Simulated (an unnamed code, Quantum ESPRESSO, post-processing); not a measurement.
# W2COS MXene, 1 layer in a field-effect set-up, part 4 of 9

Wanted: induced charge and band edges of W2COS MXene, 1 layer beside a charged plate.

Quantum ESPRESSO 7.5; plane-wave DFT, PBE, GBRV ultrasoft pseudopotentials; geometry by the unnamed code with PAW datasets.

So far. Step 3 (Self-consistent run: neutral sheet, no gate): The run needed 22 iterations to bring the estimated error under 1e-07 Ry. Step 6 (Band structure: neutral sheet, no gate): By band count these two levels touch or overlap: there is no gap, and they are no band edges.

## (7) Ground state: charge -0.0338 e against a gate

gate = .true. adds a charged plate at zgate that balances tot_charge; a barrier (block_1 to block_2, block_height) keeps the electrons off it, and dipfield leaves the far side free of field. Negative tot_charge adds electrons. The total energies that the log prints beside a gate are not used here.

g1.in reads:

```
&control
  prefix = 'g1'
  outdir = './out'
  pseudo_dir = './pseudo'
  calculation = 'scf'
  tprnfor = .true.
  tefield = .true.
  dipfield = .true.
  gate = .true.
/
&system
  ibrav = 0
  nat = 5
  ntyp = 4
  ecutwfc = 40
  ecutrho = 200
  occupations = 'smearing'
  smearing = 'fd'
  degauss = 0.004
  edir = 3
  emaxpos = 0.20032
  eopreg = 0.01
  eamp = 0.0
  zgate = 0.21232
  block = .true.
  block_1 = 0.139106
  block_2 = 0.285534
  block_height = 2.0
  tot_charge = -0.0338
  nbnd = 28
/
&electrons
  conv_thr = 1e-07
  mixing_beta = 0.4
  electron_maxstep = 120
  mixing_mode = 'local-TF'
  startingpot = 'file'
/
ATOMIC_SPECIES
  S   32.0600  s_pbe_v1.4.uspp.F.UPF
  W   183.8400  w_pbe_v1.2.uspp.F.UPF
  C   12.0110  c_pbe_v1.2.uspp.F.UPF
  O   15.9990  o_pbe_v1.2.uspp.F.UPF
CELL_PARAMETERS angstrom
  3.18072057609168 -0.00000000000000 0.00000000000000
  -1.59036028804584 2.75458482123527 0.00000000000000
  0.00000000000000 0.00000000000000 27.31723824040000
ATOMIC_POSITIONS crystal
  S   0.333333333333 0.666666666667 0.410308634172
  W   0.666666666667 0.333333333333 0.470740074614
  C   0.000000000000 0.000000000000 0.511661961076
  W   0.333333333333 0.666666666667 0.550775522765
  O   0.666666666667 0.333333333333 0.591263659373
K_POINTS automatic
  12 12 1 0 0 0
```

Launch:

```console
> cp -r out/g0.save out/g1.save
> OMP_NUM_THREADS=1 mpirun -n 4 pw.x -nk 4 -in g1.in > g1.out
```

The program printed:

```text
[banner, memory and clock lines left out]
Program PWSCF v.7.5 starts
[citation notice left out]

[...]
Message from routine setup:
[...]
bravais-lattice index     =            0
     lattice parameter (alat)  =       6.0107  a.u.
     unit-cell volume          =    1615.1582 (a.u.)^3
     number of atoms/cell      =            5
     number of atomic types    =            4
     number of electrons       =        44.03
     number of Kohn-Sham states=           28
     kinetic-energy cutoff     =      40.0000  Ry
     charge density cutoff     =     200.0000  Ry
     scf convergence threshold =      1.0E-07
     mixing beta               =       0.4000
     number of iterations used =            8  local-TF  mixing
     Exchange-correlation= SLA  PW   PBE  PBE
                           (   1   4   3   4   0   0   0)

[...]
PseudoPot. # 1 for S  read from file:
     ./pseudo/s_pbe_v1.4.uspp.F.UPF
     Pseudo is Ultrasoft + core correction, Zval =  6.0
     Generated by new atomic code, or converted to UPF format
     Using radial grid of  907 points,  6 beta functions with:
                l(1) =   0
                l(2) =   0
                l(3) =   1
                l(4) =   1
                l(5) =   2
                l(6) =   2
     Q(r) pseudized with  8 coefficients,  rinner =    1.300   1.300   1.300
                                                       1.300   1.300

     PseudoPot. # 2 for W  read from file:
     ./pseudo/w_pbe_v1.2.uspp.F.UPF
     Pseudo is Ultrasoft + core correction, Zval = 14.0
     Generated by new atomic code, or converted to UPF format
     Using radial grid of  923 points,  8 beta functions with:
                l(1) =   0
                l(2) =   0
                l(3) =   0
                l(4) =   1
                l(5) =   1
                l(6) =   2
                l(7) =   2
                l(8) =   3
     Q(r) pseudized with  6 coefficients,  rinner =    1.350   1.350   1.350
                                                       1.350   1.350   1.350
                                                       1.350

     PseudoPot. # 3 for C  read from file:
     ./pseudo/c_pbe_v1.2.uspp.F.UPF
     Pseudo is Ultrasoft + core correction, Zval =  4.0
     Generated by new atomic code, or converted to UPF format
     Using radial grid of  721 points,  4 beta functions with:
                l(1) =   0
                l(2) =   0
                l(3) =   1
                l(4) =   1
     Q(r) pseudized with  8 coefficients,  rinner =    1.100   1.100   1.100

     PseudoPot. # 4 for O  read from file:
     ./pseudo/o_pbe_v1.2.uspp.F.UPF
     Pseudo is Ultrasoft + core correction, Zval =  6.0
     Generated by new atomic code, or converted to UPF format
     Using radial grid of  737 points,  5 beta functions with:
                l(1) =   0
                l(2) =   0
                l(3) =   1
                l(4) =   1
                l(5) =   2
     Q(r) pseudized with  8 coefficients,  rinner =    0.900   0.900   0.900
                                                       0.900   0.900

     atomic species   valence    mass     pseudopotential
     S                 6.00    32.06000     S ( 1.00)
     W                14.00   183.84000     W ( 1.00)
     C                 4.00    12.01100     C ( 1.00)
     O                 6.00    15.99900     O ( 1.00)

      6 Sym. Ops. (no inversion) found

                                    s                        frac. trans.

      isym =  1     identity

 cryst.   s( 1) = (     1          0          0      )
                  (     0          1          0      )
                  (     0          0          1      )

 cart.    s( 1) = (  1.0000000  0.0000000  0.0000000 )
                  (  0.0000000  1.0000000  0.0000000 )
                  (  0.0000000  0.0000000  1.0000000 )

      isym =  2     120 deg rotation - cryst. axis [0,0,1]

 cryst.   s( 2) = (     0          1          0      )
                  (    -1         -1          0      )
                  (     0          0          1      )

 cart.    s( 2) = ( -0.5000000 -0.8660254  0.0000000 )
                  (  0.8660254 -0.5000000  0.0000000 )
                  (  0.0000000  0.0000000  1.0000000 )

      isym =  3     120 deg rotation - cryst. axis [0,0,-1]

 cryst.   s( 3) = (    -1         -1          0      )
                  (     1          0          0      )
                  (     0          0          1      )

 cart.    s( 3) = ( -0.5000000  0.8660254  0.0000000 )
                  ( -0.8660254 -0.5000000  0.0000000 )
                  (  0.0000000  0.0000000  1.0000000 )

      isym =  4     inv. 180 deg rotation - cart. axis [1,0,0]

 cryst.   s( 4) = (    -1          0          0      )
                  (     1          1          0      )
                  (     0          0          1      )

 cart.    s( 4) = ( -1.0000000  0.0000000  0.0000000 )
                  (  0.0000000  1.0000000  0.0000000 )
                  (  0.0000000  0.0000000  1.0000000 )

      isym =  5     inv. 180 deg rotation - cryst. axis [0,1,0]

 cryst.   s( 5) = (     1          1          0      )
                  (     0         -1          0      )
                  (     0          0          1      )

 cart.    s( 5) = (  0.5000000  0.8660254  0.0000000 )
                  (  0.8660254 -0.5000000  0.0000000 )
                  (  0.0000000  0.0000000  1.0000000 )

      isym =  6     inv. 180 deg rotation - cryst. axis [1,1,0]

 cryst.   s( 6) = (     0         -1          0      )
                  (    -1          0          0      )
                  (     0          0          1      )

 cart.    s( 6) = (  0.5000000 -0.8660254  0.0000000 )
                  ( -0.8660254 -0.5000000  0.0000000 )
                  (  0.0000000  0.0000000  1.0000000 )

[...]
number of k points=    19  Fermi-Dirac smearing, width (Ry)=  0.0040
[...]
Dense  grid:    77303 G-vectors     FFT dimensions: (  27,  27, 240)

     Smooth grid:    55083 G-vectors     FFT dimensions: (  25,  25, 216)

[...]
total energy              =    -391.36140727 Ry
     estimated scf accuracy    <       0.00000197 Ry

     iteration # 15     ecut=    40.00 Ry     beta= 0.40
[...]
[...]
------------------
[...]
negative rho (up, down):  1.363E-01 0.000E+00

[...]
Dipole               -0.3582 Ry au,         -0.9106 Debye
[...]
total energy              =    -391.36140704 Ry
     estimated scf accuracy    <       0.00000137 Ry

     iteration # 16     ecut=    40.00 Ry     beta= 0.40
[...]
[...]
------------------
[...]
negative rho (up, down):  1.363E-01 0.000E+00

[...]
Dipole               -0.3581 Ry au,         -0.9102 Debye
[...]
total energy              =    -391.36140713 Ry
     estimated scf accuracy    <       0.00000016 Ry

     iteration # 17     ecut=    40.00 Ry     beta= 0.40
[...]
[...]
------------------
[...]
negative rho (up, down):  1.362E-01 0.000E+00

[...]
Dipole               -0.3589 Ry au,         -0.9124 Debye
[...]
End of self-consistent calculation

          k = 0.0000 0.0000 0.0000 (  6799 PWs)   bands (ev):

   -75.3312 -74.8447 -39.7299 -39.3790 -39.3790 -39.0114 -38.9474 -38.9474
   -19.0255 -14.8451 -12.7936  -8.0913  -6.7118  -6.7118  -4.3042  -4.0339
    -4.0339  -2.5377  -2.1574  -2.1574  -0.8581  -0.8581  -0.6009   1.0873
     1.0873   1.5410   2.5708   2.5708

     occupation numbers
     1.0000   1.0000   1.0000   1.0000   1.0000   1.0000   1.0000   1.0000
     1.0000   1.0000   1.0000   1.0000   1.0000   1.0000   1.0000   1.0000
     1.0000   1.0000   1.0000   1.0000   1.0000   1.0000   1.0000   0.0000
     0.0000   0.0000   0.0000   0.0000

          k = 0.0000 0.0962 0.0000 (  6821 PWs)   bands (ev):

   -75.3300 -74.8436 -39.7232 -39.4096 -39.3859 -39.0111 -38.9656 -38.9520
   -18.9812 -14.7323 -12.8032  -7.9603  -6.7494  -6.6257  -4.4815  -4.1095
    -4.0555  -2.6458  -2.3289  -2.3023  -1.3287  -0.6677  -0.1849   1.1506
     1.2176   1.8335   2.3731   2.5883

     occupation numbers
     1.0000   1.0000   1.0000   1.0000   1.0000   1.0000   1.0000   1.0000
     1.0000   1.0000   1.0000   1.0000   1.0000   1.0000   1.0000   1.0000
     1.0000   1.0000   1.0000   1.0000   1.0000   1.0000   1.0000   0.0000
     0.0000   0.0000   0.0000   0.0000

[...]
the Fermi energy is     0.4623 ev

!    total energy              =    -391.36140711 Ry
     estimated scf accuracy    <       0.00000006 Ry
     smearing contrib. (-TS)   =      -0.00108145 Ry
     internal energy E=F+TS    =    -391.36032566 Ry

     The total energy is F=E-TS. E is the sum of the following terms:
     one-electron contribution =   -4263.01140934 Ry
     hartree contribution      =    2130.64183946 Ry
     xc contribution           =    -101.90208711 Ry
     ewald contribution        =    1849.22837751 Ry
     electric field correction =       0.00100243 Ry
     gate field correction     =      -6.31804861 Ry

     convergence has been achieved in  17 iterations

     negative rho (up, down):  1.362E-01 0.000E+00

     Forces acting on atoms (cartesian axes, Ry/au):

     atom    1 type  1   force =     0.00000000    0.00000000   -0.00229109
     atom    2 type  2   force =     0.00000000    0.00000000    0.00168957
     atom    3 type  3   force =     0.00000000    0.00000000   -0.00134900
     atom    4 type  2   force =     0.00000000    0.00000000   -0.00022384
     atom    5 type  4   force =     0.00000000    0.00000000    0.00217436
     The non-local contrib.  to forces
     atom    1 type  1   force =     0.00000000   -0.00000000    0.26300141
     atom    2 type  2   force =     0.00000000    0.00000000    0.04772500
     atom    3 type  3   force =     0.00000000    0.00000000   -0.08876616
     atom    4 type  2   force =     0.00000000    0.00000000    0.00496426
     atom    5 type  4   force =     0.00000000    0.00000000   -1.09370486
     The ionic contribution  to forces
     atom    1 type  1   force =     0.00000000   -0.00000000  -68.70334845
     atom    2 type  2   force =    -0.00000000    0.00000000  -79.25209718
     atom    3 type  3   force =    -0.00000000    0.00000000    0.05082979
     atom    4 type  2   force =     0.00000000   -0.00000000   80.40192564
     atom    5 type  4   force =    -0.00000000    0.00000000   67.50269019
     The local contribution  to forces
     atom    1 type  1   force =     0.00000000   -0.00000000   68.36932702
     atom    2 type  2   force =    -0.00000000    0.00000000   79.03279049
     atom    3 type  3   force =     0.00000000   -0.00000000   -0.00862390
     atom    4 type  2   force =     0.00000000   -0.00000000  -80.55670906
     atom    5 type  4   force =    -0.00000000    0.00000000  -66.46590793
     The core correction contribution to forces
     atom    1 type  1   force =    -0.00000000    0.00000000   -0.01353025
     atom    2 type  2   force =     0.00000000   -0.00000000    0.00311114
     atom    3 type  3   force =     0.00000000   -0.00000000    0.00104978
     atom    4 type  2   force =    -0.00000000    0.00000000    0.01063192
     atom    5 type  4   force =    -0.00000000    0.00000000    0.00620750
     The Hubbard contrib.    to forces
     atom    1 type  1   force =     0.00000000    0.00000000    0.00000000
     atom    2 type  2   force =     0.00000000    0.00000000    0.00000000
     atom    3 type  3   force =     0.00000000    0.00000000    0.00000000
     atom    4 type  2   force =     0.00000000    0.00000000    0.00000000
     atom    5 type  4   force =     0.00000000    0.00000000    0.00000000
     The SCF correction term to forces
     atom    1 type  1   force =     0.00000000   -0.00000000   -0.00046751
     atom    2 type  2   force =    -0.00000001    0.00000000    0.00012261
     atom    3 type  3   force =    -0.00000000    0.00000000    0.00001224
     atom    4 type  2   force =    -0.00000001   -0.00000000   -0.00065210
     atom    5 type  4   force =     0.00000000   -0.00000000   -0.00035917

     Gate contribution to forces:
     atom    1 type  1   force =    -0.00000000   -0.00000000    0.04919848
     atom    2 type  2   force =    -0.00000000   -0.00000000    0.09182608
     atom    3 type  3   force =    -0.00000000   -0.00000000    0.02179183
     atom    4 type  2   force =    -0.00000000   -0.00000000    0.06140409
     atom    5 type  4   force =    -0.00000000   -0.00000000    0.01972041

     Total force =     0.003834     Total SCF correction =     0.000888
     SCF correction compared to forces is large: reduce conv_thr to get better values

[...]
```

This step gave:

```
Fermi energy : 0.4623 eV
```

The run needed 17 iterations to bring the estimated error under 1e-07 Ry.

## (8) Valence density

g1.rho.in reads:

```
&inputpp
  prefix = 'g1'
  outdir = './out'
  filplot = 'g1.rho.dat'
  plot_num = 0
/
```

Launch:

```console
> OMP_NUM_THREADS=1 mpirun -n 4 pp.x -in g1.rho.in > g1.rho.out
```

Read from the output:

* electrons by integration: 44.03 e

The density integrates to 44.034 electrons, as the 44.03 of the input ask.

## (9) Potential by pp.x

The potential should show the barrier, the kink at the plate, the step of the dipole correction and a flat far side.

g1.pot.in reads:

```
&inputpp
  prefix = 'g1'
  outdir = './out'
  filplot = 'g1.pot.dat'
  plot_num = 11
/
```

Launch:

```console
> OMP_NUM_THREADS=1 mpirun -n 4 pp.x -in g1.pot.in > g1.pot.out
```

The program printed:

```text
[banner, memory and clock lines left out]
Program POST-PROC v.7.5 starts
[citation notice left out]

[...]
./out/g1.save/

[...]
negative rho (up, down):  1.362E-01 0.000E+00

     Adding external electric field

     Computed dipole along edir(3) :
        Dipole               -0.3589 Ry au,         -0.9124 Debye
        Dipole field         -0.0028 Ry au,

        Potential amp.        0.2854 Ry
        Total length         51.1059 bohr

     Calling punch_plot, plot_num =  11

     Adding external electric field

     Computed dipole along edir(3) :
        Dipole               -0.3589 Ry au,         -0.9124 Debye
        Dipole field         -0.0028 Ry au,

        Potential amp.        0.2854 Ry
        Total length         51.1059 bohr

     Writing data to file  g1.pot.dat
     Message from routine chdens:
     namelist plot not found or invalid, exiting
```

Electrostatic potential energy of an electron, with the sawtooth; zero at the Fermi level. Potential energy, planar mean against z:

| z (Å) | potential energy, planar mean (eV) |
| --- | --- |
| 0 | 5.74 |
| 1 | 5.74 |
| 2 | 5.74 |
| 3 | 5.74 |
| 4 | 25.3 |
| 5 | 33.0 |
| 6 | 29.2 |
| 7 | 29.9 |
| 8 | 3.35 |
| 9 | 4.00 |
| 10 | 3.52 |
| 11 | -11.9 |
| 12 | -6.40 |
| 13 | -13.5 |
| 14 | -12.8 |
| 15 | -13.9 |
| 16 | -9.86 |
| 17 | 4.58 |
| 18 | 5.71 |
| 19 | 5.74 |
| 20 | 5.74 |
| 21 | 5.74 |
| 22 | 5.74 |
| 23 | 5.74 |
| 24 | 5.74 |
| 25 | 5.74 |
| 26 | 5.74 |
| 27 | 5.74 |

## (10) Induced charge

The planar mean oscillates, so the rows of the table below give means over windows of 1.14 Å about each position, cut where the curve ends. Its maxima inside the range that stand out by 2 % of the span (Å: e/Å³): 10.2: 0.00263, 12.9: 8.2e-4, 13.9: 1.6e-4, 15.0: 1.9e-4. Its minima: 12.2: -6.4e-4, 13.3: -9.5e-5, 14.6: -1.5e-4, 16.2: -9.8e-5.

Table of planar mean by z; means over each step:

z (Å), planar mean (e/Å³) and a bar from the least value:
```
     5.13    0.00000 ##
     6.27    0.00000 ##
     7.41   -0.00001 ##
     8.55    0.00020 ######
     9.69    0.00163 ##############################
    10.83    0.00143 ###########################
    11.97   -0.00014 
    13.11    0.00026 #######
    14.25    0.00000 ##
    15.39    0.00005 ###
    16.53   -0.00003 ##
    17.67    0.00000 ##
    18.81    0.00000 ##
```

Table of running integral, electrons below z by z:

| z (Å) | running integral, electrons below z (e/Å²) |
| --- | --- |
| 6 | -1.5e-7 |
| 7 | -2.3e-6 |
| 8 | -9.8e-6 |
| 9 | 1.8e-4 |
| 10 | 0.00155 |
| 11 | 0.00344 |
| 12 | 0.00378 |
| 13 | 0.00381 |
| 14 | 0.00388 |
| 15 | 0.00386 |
| 16 | 0.00388 |
| 17 | 0.00386 |
| 18 | 0.00386 |
| 19 | 0.00386 |
| 20 | 0.00386 |
| 21 | 0.00386 |
| 22 | 0.00386 |
| 23 | 0.00386 |
| 24 | 0.00386 |
| 25 | 0.00386 |
| 26 | 0.00386 |
| 27 | 0.00386 |

(Continued in part 5 of 9.)

[Logs are printed without paths, hosts, clocks, repeated set-up lines and the standing remarks that a program may print on its own settings, such as how far it seeks lower states.]

[Hosts, paths, dates, database ids (printed as entryN), source tags and the programs' standing remarks are cut or masked in the printed files.]

[Maps of the electrostatic potential energy from the unnamed code leave out the sawtooth potential of an applied field or a dipole correction, so their vacuum need not be flat; planar profiles and work functions include it.]
